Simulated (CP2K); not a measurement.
# Core excitations of oxirane, part 2 of 3

Wanted: line positions and strengths at the O K and C K edges of oxirane.

CP2K 2026.2; core excitations of oxirane by linear-response TDDFT with core-valence separation.

So far. Step 2 (Geometry): The optimisation converged. Bond lengths (Å): C1–C2 1.472, C1–O3 1.447, C2–O3 1.447, C–H 1.093. Step 4 (GW2X correction, O K edge): Against PBEh(45%) in aug-cc-pVTZ, the leading line moves by +2.98 eV, to 533.32 eV.

## (6) GW2X correction, C K edge

Level of this step: core excitations by linear-response TDDFT with core-valence separation, all-electron GAPW, PBEh(45%), GW2X correction of the core level (CP2K).

Changed: GW2X switched on. The orbitals of the earlier run with this functional and basis are copied in, so most of the SCF is skipped.

File run.inp:

```
&GLOBAL
  PROJECT mol
  RUN_TYPE ENERGY
  PRINT_LEVEL LOW
&END GLOBAL
&FORCE_EVAL
  &DFT
    BASIS_SET_FILE_NAME EMSL_BASIS_SETS
    POTENTIAL_FILE_NAME POTENTIAL
    AUTO_BASIS RI_XAS MEDIUM
    CHARGE 0
    &MGRID
      CUTOFF 300
      REL_CUTOFF 50
      NGRIDS 5
    &END MGRID
    &QS
      METHOD GAPW
    &END QS
    &POISSON
      PERIODIC NONE
      PSOLVER WAVELET
    &END POISSON
    &SCF
      SCF_GUESS RESTART
      EPS_SCF 1.0E-07
      MAX_SCF 60
    &END SCF
    &XC
      &XC_FUNCTIONAL
        &HYB_GGA_XC_PBEH
          _BETA 0.45
        &END HYB_GGA_XC_PBEH
      &END XC_FUNCTIONAL
      &HF
        FRACTION 0.45
        &MEMORY
          MAX_MEMORY 3000
        &END MEMORY
      &END HF
    &END XC
    &XAS_TDP
      &DONOR_STATES
        DEFINE_EXCITED BY_INDEX
        ATOM_LIST 1
        STATE_TYPES 1s
        N_SEARCH 3
        LOCALIZE
      &END DONOR_STATES
      TAMM_DANCOFF T
      N_EXCITED 30
      GRID C 150 200
      &KERNEL
        RI_REGION 3
        &XC_FUNCTIONAL
          &HYB_GGA_XC_PBEH
            _BETA 0.45
          &END HYB_GGA_XC_PBEH
        &END XC_FUNCTIONAL
        &EXACT_EXCHANGE
          FRACTION 0.45
        &END EXACT_EXCHANGE
      &END KERNEL
      &GW2X
      &END GW2X
    &END XAS_TDP
    &LOCALIZE
    &END LOCALIZE
  &END DFT
  &SUBSYS
    &CELL
      ABC 11 11 11
      PERIODIC NONE
    &END CELL
    &TOPOLOGY
      &CENTER_COORDINATES
      &END CENTER_COORDINATES
    &END TOPOLOGY
    &COORD
      C     0.736087    0.021214   -0.051233
      C    -0.735933   -0.014231   -0.054957
      O    -0.001181   -0.071349    1.190880
      H     1.251590    0.971511   -0.211109
      H     1.295556   -0.877506   -0.325653
      H    -1.249606   -0.939369   -0.331119
      H    -1.296512    0.909731   -0.216809
    &END COORD
    &KIND C
      BASIS_SET aug-cc-pVTZ
      POTENTIAL ALL
    &END KIND
    &KIND O
      BASIS_SET aug-cc-pVTZ
      POTENTIAL ALL
    &END KIND
    &KIND H
      BASIS_SET aug-cc-pVTZ
      POTENTIAL ALL
    &END KIND
  &END SUBSYS
&END FORCE_EVAL
```

Launch:

```bash
OMP_NUM_THREADS=2 cp2k.psmp -i run.inp -o run.out
```

Numbers of over 12 decimals in the logs are rounded to 6 here.

The log of the run:

```text
 [... SCF ...]
 Total energy:                                              -153.679881
 [...]
  # Start of calculations for donor state of type 1s for atom   1 of kind C
    The following localized MO(s) have been associated with the donor state(s)
    based on the overlap with the components of a minimal STO basis:
                                             Spin   MO index     overlap(sum)
                                                1          2          0.99997
[...]
4                        0.000001
      Final GW2X shift for this donor MO (eV):   5.214212
    Calculations done:
    First singlet XAS excitation energy (eV):                289.654019
    Ionization potentials for XPS (GW2X):                    292.451583
  !===========================================================================!
  !     End of TDDFPT driven X-rays absorption spectroscopy calculations      !
  !===========================================================================!
 ENERGY| Total FORCE_EVAL ( QS ) energy [hartree]           -152.917467
```

Wall time 32 s (2 threads of Arm Neoverse V1, shared host); peak memory 3.1 GiB.

The closing ENERGY line (-152.917 Ha) differs from the SCF total energy (-153.680 Ha); it is printed after the GW2X step and isn't used here.

Against PBEh(45%) in aug-cc-pVTZ, the leading line moves by +5.21 eV, to 289.65 eV.

| atom | GW2X shift (eV) | core ionisation energy (eV) | leading line (eV) | term value (eV) |
| --- | --- | --- | --- | --- |
| C1 | 5.21 | 292.45 | 289.65 | 2.80 |

## (7) Another functional, O K edge

Changed: functional from PBEh(45%) to PBE.

File run.inp:

```
&GLOBAL
  PROJECT mol
  RUN_TYPE ENERGY
  PRINT_LEVEL LOW
&END GLOBAL
&FORCE_EVAL
  &DFT
    BASIS_SET_FILE_NAME EMSL_BASIS_SETS
    POTENTIAL_FILE_NAME POTENTIAL
    AUTO_BASIS RI_XAS MEDIUM
    CHARGE 0
    &MGRID
      CUTOFF 300
      REL_CUTOFF 50
      NGRIDS 5
    &END MGRID
    &QS
      METHOD GAPW
    &END QS
    &POISSON
      PERIODIC NONE
      PSOLVER WAVELET
    &END POISSON
    &SCF
      SCF_GUESS ATOMIC
      EPS_SCF 1.0E-07
      MAX_SCF 60
    &END SCF
    &XC
      &XC_FUNCTIONAL
        &PBE
        &END PBE
      &END XC_FUNCTIONAL
    &END XC
    &XAS_TDP
      &DONOR_STATES
        DEFINE_EXCITED BY_INDEX
        ATOM_LIST 3
        STATE_TYPES 1s
        N_SEARCH 3
        LOCALIZE
      &END DONOR_STATES
      TAMM_DANCOFF T
      N_EXCITED 30
      GRID O 150 200
      &KERNEL
        RI_REGION 3
        &XC_FUNCTIONAL
          &PBE
          &END PBE
        &END XC_FUNCTIONAL
      &END KERNEL
    &END XAS_TDP
    &LOCALIZE
    &END LOCALIZE
  &END DFT
  &SUBSYS
    &CELL
      ABC 11 11 11
      PERIODIC NONE
    &END CELL
    &TOPOLOGY
      &CENTER_COORDINATES
      &END CENTER_COORDINATES
    &END TOPOLOGY
    &COORD
      C     0.736087    0.021214   -0.051233
      C    -0.735933   -0.014231   -0.054957
      O    -0.001181   -0.071349    1.190880
      H     1.251590    0.971511   -0.211109
      H     1.295556   -0.877506   -0.325653
      H    -1.249606   -0.939369   -0.331119
      H    -1.296512    0.909731   -0.216809
    &END COORD
    &KIND C
      BASIS_SET aug-cc-pVTZ
      POTENTIAL ALL
    &END KIND
    &KIND O
      BASIS_SET aug-cc-pVTZ
      POTENTIAL ALL
    &END KIND
    &KIND H
      BASIS_SET aug-cc-pVTZ
      POTENTIAL ALL
    &END KIND
  &END SUBSYS
&END FORCE_EVAL
```

The log of the run:

```text
 [... SCF ...]
 Total energy:                                              -153.665086
 [...]
  # Start of calculations for donor state of type 1s for atom   3 of kind O
    The following localized MO(s) have been associated with the donor state(s)
    based on the overlap with the components of a minimal STO basis:
                                             Spin   MO index     overlap(sum)
                                                1          1          0.99794
    The next best overlap for spin 1 is 0.00000 for MO with index    1
    Mulliken population analysis retricted to the associated MO(s) yields:
                                                  Spin  MO index     charge
                                                     1         1      0.998
    Calculations done:
    First singlet XAS excitation energy (eV):                510.491077
  !===========================================================================!
  !     End of TDDFPT driven X-rays absorption spectroscopy calculations      !
  !===========================================================================!
 ENERGY| Total FORCE_EVAL ( QS ) energy [hartree]           -153.665086
```

Elapsed: 24 s, on 2 threads; peak memory 1.1 GiB.

For O3 the rule picks another line of the list in the two runs, so no shift is given.

## (8) Another functional, C K edge

Changed: functional from PBEh(45%) to BHandHLYP.

File run.inp:

```
&GLOBAL
  PROJECT mol
  RUN_TYPE ENERGY
  PRINT_LEVEL LOW
&END GLOBAL
&FORCE_EVAL
  &DFT
    BASIS_SET_FILE_NAME EMSL_BASIS_SETS
    POTENTIAL_FILE_NAME POTENTIAL
    AUTO_BASIS RI_XAS MEDIUM
    CHARGE 0
    &MGRID
      CUTOFF 300
      REL_CUTOFF 50
      NGRIDS 5
    &END MGRID
    &QS
      METHOD GAPW
    &END QS
    &POISSON
      PERIODIC NONE
      PSOLVER WAVELET
    &END POISSON
    &SCF
      SCF_GUESS ATOMIC
      EPS_SCF 1.0E-07
      MAX_SCF 60
    &END SCF
    &XC
      &XC_FUNCTIONAL
        &HYB_GGA_XC_BHANDHLYP
        &END HYB_GGA_XC_BHANDHLYP
      &END XC_FUNCTIONAL
      &HF
        FRACTION 0.5
        &MEMORY
          MAX_MEMORY 3000
        &END MEMORY
      &END HF
    &END XC
    &XAS_TDP
      &DONOR_STATES
        DEFINE_EXCITED BY_INDEX
        ATOM_LIST 1
        STATE_TYPES 1s
        N_SEARCH 3
        LOCALIZE
      &END DONOR_STATES
      TAMM_DANCOFF T
      N_EXCITED 30
      GRID C 150 200
      &KERNEL
        RI_REGION 3
        &XC_FUNCTIONAL
          &HYB_GGA_XC_BHANDHLYP
          &END HYB_GGA_XC_BHANDHLYP
        &END XC_FUNCTIONAL
        &EXACT_EXCHANGE
          FRACTION 0.5
        &END EXACT_EXCHANGE
      &END KERNEL
    &END XAS_TDP
    &LOCALIZE
    &END LOCALIZE
  &END DFT
  &SUBSYS
    &CELL
      ABC 11 11 11
      PERIODIC NONE
    &END CELL
    &TOPOLOGY
      &CENTER_COORDINATES
      &END CENTER_COORDINATES
    &END TOPOLOGY
    &COORD
      C     0.736087    0.021214   -0.051233
      C    -0.735933   -0.014231   -0.054957
      O    -0.001181   -0.071349    1.190880
      H     1.251590    0.971511   -0.211109
      H     1.295556   -0.877506   -0.325653
      H    -1.249606   -0.939369   -0.331119
      H    -1.296512    0.909731   -0.216809
    &END COORD
    &KIND C
      BASIS_SET aug-cc-pVTZ
      POTENTIAL ALL
    &END KIND
    &KIND O
      BASIS_SET aug-cc-pVTZ
      POTENTIAL ALL
    &END KIND
    &KIND H
      BASIS_SET aug-cc-pVTZ
      POTENTIAL ALL
    &END KIND
  &END SUBSYS
&END FORCE_EVAL
```

The log of the run:

```text
 [... SCF ...]
 Total energy:                                              -153.754944
 [...]
  # Start of calculations for donor state of type 1s for atom   1 of kind C
    The following localized MO(s) have been associated with the donor state(s)
    based on the overlap with the components of a minimal STO basis:
                                             Spin   MO index     overlap(sum)
                                                1          2          0.99936
    The next best overlap for spin 1 is 0.00000 for MO with index    1
    Mulliken population analysis retricted to the associated MO(s) yields:
                                                  Spin  MO index     charge
                                                     1         2      1.000
    Calculations done:
    First singlet XAS excitation energy (eV):                286.401645
  !===========================================================================!
  !     End of TDDFPT driven X-rays absorption spectroscopy calculations      !
  !===========================================================================!
 ENERGY| Total FORCE_EVAL ( QS ) energy [hartree]           -153.754944
```

Elapsed: 68 s, on 2 threads; peak memory 2.8 GiB.

Against PBEh(45%) in aug-cc-pVTZ, the leading line moves by +1.96 eV, to 286.40 eV; the strength of C1's goes from 0.0462 to 0.0504.

## (9) Another basis, O K edge

Changed: basis from aug-cc-pVTZ to aug-pc-1.

File run.inp:

```
&GLOBAL
  PROJECT mol
  RUN_TYPE ENERGY
  PRINT_LEVEL LOW
&END GLOBAL
&FORCE_EVAL
  &DFT
    BASIS_SET_FILE_NAME EMSL_BASIS_SETS
    POTENTIAL_FILE_NAME POTENTIAL
    AUTO_BASIS RI_XAS MEDIUM
    CHARGE 0
    &MGRID
      CUTOFF 300
      REL_CUTOFF 50
      NGRIDS 5
    &END MGRID
    &QS
      METHOD GAPW
    &END QS
    &POISSON
      PERIODIC NONE
      PSOLVER WAVELET
    &END POISSON
    &SCF
      SCF_GUESS ATOMIC
      EPS_SCF 1.0E-07
      MAX_SCF 60
    &END SCF
    &XC
      &XC_FUNCTIONAL
        &HYB_GGA_XC_PBEH
          _BETA 0.45
        &END HYB_GGA_XC_PBEH
      &END XC_FUNCTIONAL
      &HF
        FRACTION 0.45
        &MEMORY
          MAX_MEMORY 3000
        &END MEMORY
      &END HF
    &END XC
    &XAS_TDP
      &DONOR_STATES
        DEFINE_EXCITED BY_INDEX
        ATOM_LIST 3
        STATE_TYPES 1s
        N_SEARCH 3
        LOCALIZE
      &END DONOR_STATES
      TAMM_DANCOFF T
      N_EXCITED 30
      GRID O 150 200
      &KERNEL
        RI_REGION 3
        &XC_FUNCTIONAL
          &HYB_GGA_XC_PBEH
            _BETA 0.45
          &END HYB_GGA_XC_PBEH
        &END XC_FUNCTIONAL
        &EXACT_EXCHANGE
          FRACTION 0.45
        &END EXACT_EXCHANGE
      &END KERNEL
    &END XAS_TDP
    &LOCALIZE
    &END LOCALIZE
  &END DFT
  &SUBSYS
    &CELL
      ABC 11 11 11
      PERIODIC NONE
    &END CELL
    &TOPOLOGY
      &CENTER_COORDINATES
      &END CENTER_COORDINATES
    &END TOPOLOGY
    &COORD
      C     0.736087    0.021214   -0.051233
      C    -0.735933   -0.014231   -0.054957
      O    -0.001181   -0.071349    1.190880
      H     1.251590    0.971511   -0.211109
      H     1.295556   -0.877506   -0.325653
      H    -1.249606   -0.939369   -0.331119
      H    -1.296512    0.909731   -0.216809
    &END COORD
    &KIND C
      BASIS_SET aug-pc-1
      POTENTIAL ALL
    &END KIND
    &KIND O
      BASIS_SET aug-pc-1
      POTENTIAL ALL
    &END KIND
    &KIND H
      BASIS_SET aug-pc-1
      POTENTIAL ALL
    &END KIND
  &END SUBSYS
&END FORCE_EVAL
```

The log of the run:

```text
 [... SCF ...]
 Total energy:                                              -153.599154
 [...]
  # Start of calculations for donor state of type 1s for atom   3 of kind O
    The following localized MO(s) have been associated with the donor state(s)
    based on the overlap with the components of a minimal STO basis:
                                             Spin   MO index     overlap(sum)
                                                1          1          0.99689
    The next best overlap for spin 1 is 0.00000 for MO with index    1
    Mulliken population analysis retricted to the associated MO(s) yields:
                                                  Spin  MO index     charge
                                                     1         1      0.997
    Calculations done:
    First singlet XAS excitation energy (eV):                530.059202
  !===========================================================================!
  !     End of TDDFPT driven X-rays absorption spectroscopy calculations      !
  !===========================================================================!
 ENERGY| Total FORCE_EVAL ( QS ) energy [hartree]           -153.599154
```

It took 27 s on 2 threads; peak memory 1.1 GiB.

Against PBEh(45%) in aug-cc-pVTZ, the leading line moves by -0.28 eV, to 530.06 eV.

| atom | energy (eV) | states | strength, one atom |
| --- | --- | --- | --- |
| O3 (bonded to 2 C) | 530.06 | 1 | 0.0351 |
|  | 530.38 | 1 | 0.0456 |
|  | 533.08 | 1 | 0.0111 |
|  | 533.11 | 1 | 0.0060 |

(Part 2 of 3 ends here.)

[Banner, clock and machine lines of the logs are left out without a mark of their own.]

[Logs are printed without paths, hosts, clocks, repeated set-up lines and the standing remarks that a program may print on its own settings, such as how far it seeks lower states.]

[Hosts, paths, dates, database ids (printed as entryN), source tags and the programs' standing remarks are cut or masked in the printed files.]
